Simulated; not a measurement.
# SiNi (Pnma): phonon-mediated transition temperature

Aim: the phonon-mediated transition temperature of SiNi (Pnma) at ambient pressure, over a range of μ*. The cell shown first is a relaxed one, from steps not shown here.

Calculated with an electronic-structure code; DFT PBE, scalar-relativistic, plane waves, PAW; PAW set soft_1.

### 1. The cell after earlier relaxation steps

It takes space group Pnma (No. 62, orthorhombic). The conventional cell has a = 5.204 Å, b = 3.337 Å, c = 5.630 Å, α = 90.00°, β = 90.00°, γ = 90.00°. Nearest to Si lie 6 Ni at 2.29 to 2.41 Å. Ni has 6 Si at 2.29 to 2.41 Å nearest. Farther neighbours are not listed.

Structure file:

```cif
data_structure
_symmetry_space_group_name_H-M 'P 1'
_symmetry_Int_Tables_number 1
_cell_length_a 5.2043
_cell_length_b 3.3369
_cell_length_c 5.6298
_cell_angle_alpha 90.000
_cell_angle_beta 90.000
_cell_angle_gamma 90.000
_cell_volume 97.77
loop_
_atom_site_label
_atom_site_type_symbol
_atom_site_fract_x
_atom_site_fract_y
_atom_site_fract_z
_atom_site_occupancy
Si1 Si 0.32048 0.75000 0.08206 1
Si2 Si 0.17952 0.25000 0.58206 1
Si3 Si 0.82048 0.75000 0.41794 1
Si4 Si 0.67952 0.25000 0.91794 1
Ni5 Ni 0.00775 0.25000 0.18825 1
Ni6 Ni 0.49225 0.75000 0.68825 1
Ni7 Ni 0.50775 0.25000 0.31175 1
Ni8 Ni 0.99225 0.75000 0.81175 1
```

### 2. Electron–phonon run: q 2×2×2, k 4×6×4, scattering 8×12×8

The run that gives the couplings also evaluates McMillan's and Allen and Dynes's formulas and, where asked, the Eliashberg equations, over a range of μ*.

Input file input.yaml:

```yaml
crystal:
  lattice:
    - [5.2042518778, 0.0, 0.0]
    - [0.0, 3.3368927217, 0.0]
    - [0.0, 0.0, 5.629833266]
  atoms:
    - { symbol: Si, position: [0.3204822934, 0.75, 0.0820574713] }
    - { symbol: Si, position: [0.1795177066, 0.25, 0.5820574713] }
    - { symbol: Si, position: [0.8204822934, 0.75, 0.4179425287] }
    - { symbol: Si, position: [0.6795177066, 0.25, 0.9179425287] }
    - { symbol: Ni, position: [0.0077509071, 0.25, 0.188254958] }
    - { symbol: Ni, position: [0.4922490929, 0.75, 0.688254958] }
    - { symbol: Ni, position: [0.5077509071, 0.25, 0.311745042] }
    - { symbol: Ni, position: [0.9922490929, 0.75, 0.811745042] }
kpoints:
  mp_grid: { grid: [4, 6, 4] }
hamiltonian:
  xc: pbe
  pseudopotentials: { kind: paw, paw: { folder: soft_1 } }
scf:
  occupations: { method: methfessel_paxton, width: 0.2 }
output:
  eigenvalues: true
phonons:
  method: dfpt
  qmesh: [2, 2, 2]
  temperatures: { t_max: 1000, t_step: 50 }
  qpath:
    path:
      - [[0.0, 0.0, 0.0], [0.5, 0.0, 0.0], [0.5, 0.5, 0.0], [0.0, 0.5, 0.0], [0.0, 0.0, 0.0], [0.0, 0.0, 0.5], [0.5, 0.0, 0.5], [0.5, 0.5, 0.5], [0.0, 0.5, 0.5], [0.0, 0.0, 0.5]]
      - [[0.5, 0.0, 0.0], [0.5, 0.0, 0.5]]
    npoints: 6
  electrical_resistivity:
    mesh: [8, 12, 8]
    temperatures: [20.0, 50.0, 80.0, 100.0, 150.0, 200.0, 273.0, 300.0, 400.0, 500.0, 600.0, 800.0]
  superconductivity: { mesh: [8, 12, 8] }
```

The run is started by

```sh
$ dft run input.yaml --threads 16 --pin off --max-ram 92160MiB --backend cuda --events-out ev --progress --plain --runs-dir out --max-vram 78GiB
```

Numbers of over 12 decimals in the logs are rounded to 6 here.

Output:

```text
Warning: phonons: the dynamical matrix that this run interpolates holds no multipole term above the dipole-dipole one, and a site of this crystal is no centre of inversion, so its interpolated transverse optical and acoustic branches and sound speeds can stay off near Gamma, and the density of states and the thermodynamics with them. What a run solves at a wave vector of phonons.qpoints, Gamma apart, where the deck admits one, is free of this, and under fd what a larger phonons.supercell samples
Engine: dft, aarch64-unknown-linux-gnu
Pseudopotentials: kind: paw
Pseudopotential: Si, paw, valence charge 4, recommended cutoff 420 eV (normal), soft_1/Si.paw
Pseudopotential: Ni, paw, valence charge 18, recommended cutoff 420 eV (normal), soft_1/Ni.paw
Functional definition: PBE
  parameter kappa = 0.804
  parameter beta = 0.066725
  exchange = pbe_x(kappa = kappa, mu = beta*pi^2/3)
  correlation = pbe_c(beta = beta)
concurrent solve slots: 12 of 16 are kept, ahead of what memory takes: no pass of the eigensolver takes more rounds on 12
[...]
Crystal: 8 atoms, lattice volume = 97.768 Å³
Basis set: ecut = 420 eV, 1905 PW (Γ), exchange–correlation on 72×48×80 points (8 copies of the dense FFT grid, shifted against one another)
Bands: 53, of which v1, the nominal top of the filled ones, is band 44 counted from 1 (43 counted from 0)
Symmetry: 8 space group operations
k-points: 36 of 96
Non-local potential: Si, projectors of the file, l = 0: 2, l = 1: 2, l = 2: 1
Non-local potential: Ni, projectors of the file, l = 0: 3, l = 1: 2, l = 2: 3, l = 3: 1
PAW form: soft (Blöchl's): semilocal exchange-correlation on the pseudo side does not see the compensation charge
PAW one-centre angular grid: Si, 110 points (default); XC on 64 Gauss nodes
PAW one-centre angular grid: Ni, 590 points (default); XC on 64 Gauss nodes
Initial density: superposition of atomic densities (chi_scale 0.1, normalization cell, long waves kept (reshape's long-wave potential 0.00 eV rms))
Initial wavefunctions: pseudopotential atomic-orbital guess
[...]
Functional: x = pbe(κ = 0.804, μ = 0.219515), c = pbe(β = 0.066725)
SCF iter   1: F=—  HF=-25908.029971 eV  |F-HF|=—  |Δ(HF+E_count)|=         —  Δρ=9.64e-2  dr2=9.58e0  ethr=3.10e-3  ⟨swp⟩=7.2  Hψ=7431  notcnv=0
preconditioner: auto → Resta (q_TF=auto, 2.681 Å⁻¹)  ε∞=15.2  [insulator: Δε(μ)=0.144 eV  Ē_g=7.451 eV  σ=0.200 eV  W_gap=0.51  n_scr=38 (ndim 8)  ℏωp=28.1 eV  f_vac=0.000  D(μ)=0.89/eV (n_scr^D=4)  ε∞_Penn≈15.2]
SCF iter   2: F=—  HF=-25906.768354 eV  |F-HF|=—  |Δ(HF+E_count)|=    1.26e0  S|Δr|=    0.00e0  Δρ=3.39e-2  dr2=1.84e0  ethr=3.10e-3  ⟨swp⟩=2.2  Hψ=2933  notcnv=0  defer=92
preconditioner: auto → Kerker (q_TF=auto, 2.681 Å⁻¹)  [metal: Δε(μ)=0.025 eV  Ē_g=7.204 eV  σ=0.200 eV  W_gap=0.11  n_scr=38 (ndim 8)  ℏωp=28.1 eV  f_vac=0.000  D(μ)=1.36/eV (n_scr^D=4)]
SCF iter   3: F=—  HF=-25906.290409 eV  |F-HF|=—  |Δ(HF+E_count)|=   4.78e-1  S|Δr|=    0.00e0  Δρ=1.75e-2  dr2=4.23e-1  ethr=2.09e-3  ⟨swp⟩=2.8  Hψ=2833  notcnv=0  defer=92
[...]
SCF iter  12: F=-25906.213489 eV  HF=-25906.213489 eV  |F-HF|=3.64e-12  |Δ(HF+E_count)|=  1.09e-11  S|Δr|=    0.00e0  Δρ=7.20e-8  dr2=4.82e-12  ethr=1.00e-12  ⟨swp⟩=11.0  Hψ=10506  notcnv=0
SCF 1 converged in 12 iterations: F = -25906.213489 eV  dr2 = 4.82e-12
  greatest PAW one-centre occupation: 1.000 electrons in one spin orbital (limit 2), on the Ni atom at site 6 (counted from 0), in its partial waves of l = 1
concurrent solve slots: 12 of 16 are kept, ahead of what memory takes: no pass of the eigensolver takes more rounds on 12
[...]
iter 1 solved again at ethr=9.74e-7 eV; its pass at ethr=3.10e-3 eV (dr2=8.57e-4 eV) is discarded
SCF iter   1: F=—  HF=-25906.211134 eV  |F-HF|=—  |Δ(HF+E_count)|=         —  Δρ=1.36e-6  dr2=2.15e-9  ethr=9.74e-7  ⟨swp⟩=2.9  Hψ=11689  notcnv=0
eigensolver tolerance schedule: the retry pair's looser diagonalisation over-reported the residual by 398052.36 of it (diagonalisation noise at an unbounded share of the residual, at the tolerance the schedule requests for it); recorded, not acted on — ethr = c·dr2/N_el stays at c = 1.0e-1
[...]
SCF 2 converged in 7 iterations: F = -25906.213489 eV  dr2 = 3.57e-12
[...]
SCF 3 converged in 12 iterations: F = -25906.213489 eV  dr2 = 4.89e-12
[...]
SCF converged after 12 iterations
[...]
mean free path at 80 K (of a tensor a third of its trace): 175 nm by what each carries, 141 by the Fermi surface alone
  Hall coefficient in a weak field at 80 K (a third of the trace): -1.409e-10 m³/C (as a tensor it moves by 3.9 % between the two finest meshes); by each state's relaxation time: -1.311e-10 m³/C; by a constant relaxation time: -3.970e-11 m³/C
  mean free path at 100 K (of a tensor a third of its trace): 93.2 nm by what each carries, 79.1 by the Fermi surface alone
  Hall coefficient in a weak field at 100 K (a third of the trace): -1.261e-10 m³/C (as a tensor it moves by 4.4 % between the two finest meshes); by each state's relaxation time: -1.180e-10 m³/C; by a constant relaxation time: -3.991e-11 m³/C
  mean free path at 150 K (of a tensor a third of its trace): 38.6 nm by what each carries, 35.3 by the Fermi surface alone
  Hall coefficient in a weak field at 150 K (a third of the trace): -1.071e-10 m³/C (as a tensor it moves by 5.1 % between the two finest meshes); by each state's relaxation time: -1.015e-10 m³/C; by a constant relaxation time: -4.044e-11 m³/C
  mean free path at 200 K (of a tensor a third of its trace): 24.1 nm by what each carries, 22.6 by the Fermi surface alone
  Hall coefficient in a weak field at 200 K (a third of the trace): -1.003e-10 m³/C (as a tensor it moves by 5.1 % between the two finest meshes); by each state's relaxation time: -9.473e-11 m³/C; by a constant relaxation time: -4.077e-11 m³/C
  mean free path at 273 K (of a tensor a third of its trace): 15.8 nm by what each carries, 15.0 by the Fermi surface alone
  Hall coefficient in a weak field at 273 K (a third of the trace): -9.662e-11 m³/C (as a tensor it moves by 5.0 % between the two finest meshes); by each state's relaxation time: -9.066e-11 m³/C; by a constant relaxation time: -4.092e-11 m³/C
  mean free path at 300 K (of a tensor a third of its trace): 14.0 nm by what each carries, 13.3 by the Fermi surface alone
  Hall coefficient in a weak field at 300 K (a third of the trace): -9.591e-11 m³/C (as a tensor it moves by 5.0 % between the two finest meshes); by each state's relaxation time: -8.986e-11 m³/C; by a constant relaxation time: -4.091e-11 m³/C
  mean free path at 400 K (of a tensor a third of its trace): 10.0 nm by what each carries, 9.56 by the Fermi surface alone
  Hall coefficient in a weak field at 400 K (a third of the trace): -9.434e-11 m³/C (as a tensor it moves by 5.3 % between the two finest meshes); by each state's relaxation time: -8.811e-11 m³/C; by a constant relaxation time: -4.068e-11 m³/C
  mean free path at 500 K (of a tensor a third of its trace): 7.82 nm by what each carries, 7.48 by the Fermi surface alone
  Hall coefficient in a weak field at 500 K (a third of the trace): -9.341e-11 m³/C (as a tensor it moves by 5.6 % between the two finest meshes); by each state's relaxation time: -8.711e-11 m³/C; by a constant relaxation time: -4.027e-11 m³/C
  mean free path at 600 K (of a tensor a third of its trace): 6.42 nm by what each carries, 6.15 by the Fermi surface alone
  Hall coefficient in a weak field at 600 K (a third of the trace): -9.270e-11 m³/C (as a tensor it moves by 6.0 % between the two finest meshes); by each state's relaxation time: -8.637e-11 m³/C; by a constant relaxation time: -3.974e-11 m³/C
  mean free path at 800 K (of a tensor a third of its trace): 4.72 nm by what each carries, 4.54 by the Fermi surface alone
  Hall coefficient in a weak field at 800 K (a third of the trace): -9.144e-11 m³/C (as a tensor it moves by 6.6 % between the two finest meshes); by each state's relaxation time: -8.510e-11 m³/C; by a constant relaxation time: -3.842e-11 m³/C
  the resistivity times a path that all electrons share, by the Fermi surface of the deck's mesh alone (a third of the trace): 1.288e-15 Ω·m²
  not converged in the mesh (λ; λ_tr; the resistivity at 20 K by 30.62 %; the resistivity at 50 K by 19.42 %; the resistivity at 80 K by 17.47 %; the resistivity at 100 K by 16.72 %; the resistivity at 150 K by 16.43 %; the resistivity at 200 K by 16.69 %; the resistivity at 273 K by 16.98 %; the resistivity at 300 K by 17.08 %; the resistivity at 400 K by 17.39 %; the resistivity at 500 K by 17.72 %; the resistivity [...]
  vibrations of 8 cells: unjudged by the run; compare a larger repeat
  the changes of the potential over all sites missed a rigid shift's by 0.00 % (the site terms' by 0.00 %)
  between the force constants' wavevectors the phonons are obtained by Fourier interpolation alone: along a vector of fewer than three repeats the shortest translation of the supercell is 6.674 Å, and under 7.500 Å the phonon self-energy is left out by default: enlarge phonons.supercell (under dfpt, phonons.qmesh)
--- Superconductivity: potentials and phonons of a 2×2×2 supercell ---
           mesh         λ    ħω_log (meV)  μ* declared at (meV)
         8×12×8    0.2213          24.010               28.458
          4×6×4    0.1921          24.335               28.723
  λ by the species' shares of the modes' patterns: Si 0.0831, Ni 0.1382
  with the Fermi level up to 49.5 meV (the hardest mode) off, states and modes as they are: density of states 1.0573 to 1.0733 /eV of one spin and cell, λ 0.2166 to 0.2243
  transition temperature on the deck's mesh (K), isotropic and anisotropic, restricted to the Fermi surface (FSR) and over the full bandwidth (FBW), and the last with the density of states resolved in a narrower window:
        μ*   McMillan   Allen–Dynes      iso. FSR      iso. FBW    aniso. FSR    aniso. FBW  narrow window
      0.08      0.014         0.014    none_found    none_found    none_found    none_found     none_found
      0.10      0.002         0.002    none_found    none_found    none_found    none_found     none_found
      0.12      0.000         0.000    none_found    none_found    none_found    none_found     none_found
      0.13      0.000         0.000    none_found    none_found    none_found    none_found     none_found
      0.14      0.000         0.000    none_found    none_found    none_found    none_found     none_found
      0.16      0.000         0.000    none_found    none_found    none_found    none_found     none_found
      0.20          -             -    none_found    none_found    none_found    none_found     none_found
  none_found: no transition down to 0.1 K
  isotope coefficients −∂ln Tc/∂ln M under μ* = 0.13, the force constants as they are, of the isotropic transitions restricted to the Fermi surface and over the full bandwidth: Si - and -, Ni - and -
  not converged in the mesh (λ): between neighbouring meshes, the two finest first, λ moves by 13.17 % and the anisotropic transition temperature over the full bandwidth at μ* = 0.13 by nothing (neither mesh has one); converged means that the two finest part by at most 2.00 % and 5.00 %
  vibrations of 8 cells: unjudged by the run; compare a larger repeat
  the changes of the potential over all sites missed a rigid shift's by 0.00 % (the site terms' by 0.00 %)
  between the force constants' wavevectors the phonons are obtained by Fourier interpolation alone: along a vector of fewer than three repeats the shortest translation of the supercell is 6.674 Å, and under 7.500 Å the phonon self-energy is left out by default: enlarge phonons.supercell (under dfpt, phonons.qmesh)
```

The job ended after 72 s (1 × NVIDIA GB200 with 16 threads of Arm Neoverse V2, shared host; peak memory 3 GiB).

The column dr2 measures how far the density is from self-consistency, as an energy; F and HF (Harris–Foulkes) agree once it is small.

This run has no spin polarisation, although Ni can carry a moment.

Numbers from this step:

```yaml
volume_per_atom: 12.22 Å³/atom
metallic_on_mesh: yes
gap_on_the_k_mesh: 0 eV
zero_point_energy: 0.3760 eV/cell
share_of_imaginary_modes_in_the_plain_interpolation_between_solved_wavevectors: 0
highest_frequency_solved_or_plainly_interpolated: 399.2 cm⁻¹
debye_temperature_second_moment: 498 K
resistivity_at_300_k: 9.595 μΩ cm, mean of the axes
coupling_constant_lambda: 0.2213
density_of_states_at_the_fermi_level: 1.069 states/eV a spin and cell
log_mean_phonon_energy_omega_log: 24.01 meV
transport_coupling_constant_lambda_tr: 0.2795, 0.2726, 0.2144 (xx, yy, zz)
drude_plasma_energy: 5.749, 5.536, 4.61 eV (xx, yy, zz)
resistivity_times_mean_free_path: 10.59, 12.37, 15.69 × 10⁻¹⁶ Ω m² (xx, yy, zz)
second_moment_phonon_energy_omega: 28.46 meV
```

An empty cell: under 1 mK by a formula, or no transition down to the floor of the Eliashberg search. Transition temperatures:

| μ* | McMillan Tc (K) | Allen–Dynes Tc (K) |
| --- | --- | --- |
| 0.08 | 0.0136 | 0.0137 |
| 0.1 | 0.00173 | 0.00174 |
| 0.12 | - | - |
| 0.13 | - | - |
| 0.14 | - | - |
| 0.16 | - | - |
| 0.2 | - | - |

### 3. Coupling and resistivity: q 2×3×2, k 6×9×6, scattering 8×12×8

The next rung changes the q mesh, which sets the reach of the force constants and couplings; the k mesh of the density and its response; the phonon self-energy between the q points, now taken in.

input.yaml, as its differences from that of step 2:

```diff
@@ -15,3 +15,3 @@
 kpoints:
-  mp_grid: { grid: [4, 6, 4] }
+  mp_grid: { grid: [6, 9, 6] }
 hamiltonian:
@@ -25,3 +25,3 @@
   method: dfpt
-  qmesh: [2, 2, 2]
+  qmesh: [2, 3, 2]
   temperatures: { t_max: 1000, t_step: 50 }
```

Output:

```text
[...]
Crystal: 8 atoms, lattice volume = 97.768 Å³
Basis set: ecut = 420 eV, 1905 PW (Γ), exchange–correlation on 72×48×80 points (8 copies of the dense FFT grid, shifted against one another)
Bands: 53, of which v1, the nominal top of the filled ones, is band 44 counted from 1 (43 counted from 0)
Symmetry: 8 space group operations
k-points: 80 of 324
[...]
SCF iter   1: F=—  HF=-25907.962076 eV  |F-HF|=—  |Δ(HF+E_count)|=         —  Δρ=9.53e-2  dr2=9.42e0  ethr=3.10e-3  ⟨swp⟩=7.8  Hψ=16862  notcnv=0
[...]
SCF iter   2: F=—  HF=-25906.768920 eV  |F-HF|=—  |Δ(HF+E_count)|=    1.19e0  S|Δr|=    0.00e0  Δρ=3.56e-2  dr2=2.04e0  ethr=3.10e-3  ⟨swp⟩=2.2  Hψ=6677  notcnv=0  defer=80
[...]
SCF iter  12: F=-25906.167403 eV  HF=-25906.167403 eV  |F-HF|=1.09e-11  |Δ(HF+E_count)|=  3.64e-12  S|Δr|=    0.00e0  Δρ=7.63e-8  dr2=3.96e-12  ethr=1.00e-12  ⟨swp⟩=12.1  Hψ=22100  notcnv=0
SCF 1 converged in 12 iterations: F = -25906.167403 eV  dr2 = 3.96e-12
[...]
SCF iter   2: F=—  HF=-25906.167403 eV  |F-HF|=—  |Δ(HF+E_count)|=   1.72e-3  S|Δr|=    0.00e0  Δρ=4.07e-6  dr2=9.62e-9  ethr=2.12e-11  ⟨swp⟩=3.3  Hψ=11155  notcnv=0
[...]
SCF iter   9: F=-25906.167403 eV  HF=-25906.167403 eV  |F-HF|=3.64e-12  |Δ(HF+E_count)|=  7.28e-12  S|Δr|=    0.00e0  Δρ=9.18e-8  dr2=5.84e-12  ethr=1.00e-12  ⟨swp⟩=1.5  Hψ=9980  notcnv=0
SCF 2 converged in 9 iterations: F = -25906.167403 eV  dr2 = 5.84e-12
[...]
SCF 3 converged in 12 iterations: F = -25906.167403 eV  dr2 = 3.97e-12
[...]
SCF converged after 12 iterations
[...]
vibrations of 12 cells: unjudged by the run; compare a larger repeat
[...]
at the force constants' own smearing the fine mesh and the k-points of their solves give squared frequencies that differ by 3.6 % of the larger at the most, at (0, 0.3333, 0)
--- Superconductivity: potentials and phonons of a 2×3×2 supercell ---
           mesh         λ    ħω_log (meV)  μ* declared at (meV)
         8×12×8    0.2360          21.962               27.119
          4×6×4    0.2033          22.335               27.452
  λ by the species' shares of the modes' patterns: Si 0.0865, Ni 0.1495
[...]
0.08      0.029         0.029    none_found    none_found         0.103         0.103          0.103
      0.10      0.005         0.005    none_found    none_found    none_found    none_found     none_found
      0.12      0.000         0.000    none_found    none_found    none_found    none_found     none_found
      0.13      0.000         0.000    none_found    none_found    none_found    none_found     none_found
      0.14      0.000         0.000    none_found    none_found    none_found    none_found     none_found
      0.16      0.000         0.000    none_found    none_found    none_found    none_found     none_found
      0.20      0.000         0.000    none_found    none_found    none_found    none_found     none_found
  none_found: no transition down to 0.1 K
[...]
vibrations of 12 cells: unjudged by the run; compare a larger repeat
[...]
```

Wall time 2.2 min (1 × NVIDIA GB200 with 16 threads); peak memory 6.7 GiB.

Numbers from this step:

* zero-point energy: 0.3727 eV/cell
* highest frequency, solved or plainly interpolated: 396.2 cm⁻¹
* Debye temperature (second moment): 495 K
* resistivity at 300 K: 10.31 μΩ cm, mean of the axes
* coupling constant λ: 0.236
* density of states at the Fermi level: 1.065 states/eV a spin and cell
* log mean phonon energy ħω_log: 21.96 meV
* transport coupling constant λ_tr: 0.2971, 0.3043, 0.229 (xx, yy, zz)
* Drude plasma energy: 5.76, 5.531, 4.595 eV (xx, yy, zz)
* resistivity times mean free path: 10.59, 12.38, 15.8 × 10⁻¹⁶ Ω m² (xx, yy, zz)
* second-moment phonon energy ħω₂: 27.12 meV

An empty cell: under 1 mK by a formula, or no transition down to the floor of the Eliashberg search. Transition temperatures:

| μ* | McMillan Tc (K) | Allen–Dynes Tc (K) | anisotropic Fermi-surface Tc (K) | anisotropic full bandwidth Tc (K) | anisotropic narrow window Tc (K) |
| --- | --- | --- | --- | --- | --- |
| 0.08 | 0.0287 | 0.0289 | 0.103 | 0.103 | 0.103 |
| 0.1 | 0.00533 | 0.00537 | - | - | - |
| 0.12 | - | - | - | - | - |
| 0.13 | - | - | - | - | - |
| 0.14 | - | - | - | - | - |
| 0.16 | - | - | - | - | - |
| 0.2 | - | - | - | - | - |

For the log mean phonon energy ħω_log, step 2 gave 24.0 meV; this run, with k-mesh 6×9×6 and q mesh 2×3×2, gives 22.0 meV (-9 %).

(Part 1 of 2 ends here.)

[Logs are printed without paths, hosts, clocks, repeated set-up lines and the standing remarks that a program may print on its own settings, such as how far it seeks lower states.]

[Hosts, paths, dates, database ids (printed as entryN), source tags and the programs' standing remarks are cut or masked in the printed files.]
